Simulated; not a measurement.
Rows from a G0W0 calculation on HfSeS (2H monolayer (Janus)) (G0W0 on PBE, plane waves, PAW; 6×6×1 mesh, 819 empty bands, screening to 105 eV), in eV. Spin-orbit coupling is left out.

```csv
row,k,band,start,Σx,Σc at the solution,Vxc
A,"(0.000, -0.500, 0.000)",c2,-2.047,-11.996,-5.597,-18.212
B,"(0.000, -0.500, 0.000)",c1,-5.568,-9.334,-3.691,-13.381
C,"(0.000, -0.500, 0.000)",v1,-6.892,-17.802,2.030,-15.061
D,Γ,c1,-3.981,-9.870,-4.626,-14.980
E,Γ,v1,-6.583,-17.853,1.252,-16.001
F,Γ,c2,-2.468,-11.783,-4.149,-16.492
```

Give the quasiparticle energies and the shift of each level.

The quasiparticle equation reads E = start + Σx + Σc(E) − Vxc.

```csv
row,E (eV),shift (eV)
A,-1.428,+0.619
B,-5.212,+0.356
C,-7.603,−0.711
D,-3.495,+0.485
E,-7.183,−0.599
F,-1.908,+0.560
```

Limits: not at the basis limit; coarse mesh for a sheet; no spin-orbit coupling.

Measured cost: 13 min on 8 threads of Arm Neoverse V1, shared host (G0W0, PBE, HfSeS, 3 atoms, k-mesh 6×6×1, cutoff 420 eV, 819 empty bands, screening cutoff 105 eV, contour deformation).

[Paths, hosts, dates, memory and timing lines, banners, echoed tables and standing remarks are left out of the program output.]

[Logs are printed without paths, hosts, clocks, repeated set-up lines and the standing remarks that a program may print on its own settings, such as how far it seeks lower states.]

[Runs of the session that timed out or met a known fault of the program may be left out.]

[Cells called generated may have been cut or substituted from an entry of the Crystallography Open Database or the Materials Project.]

[Hosts, paths, dates, database ids (printed as entryN), source tags and the programs' standing remarks are cut or masked in the printed files.]
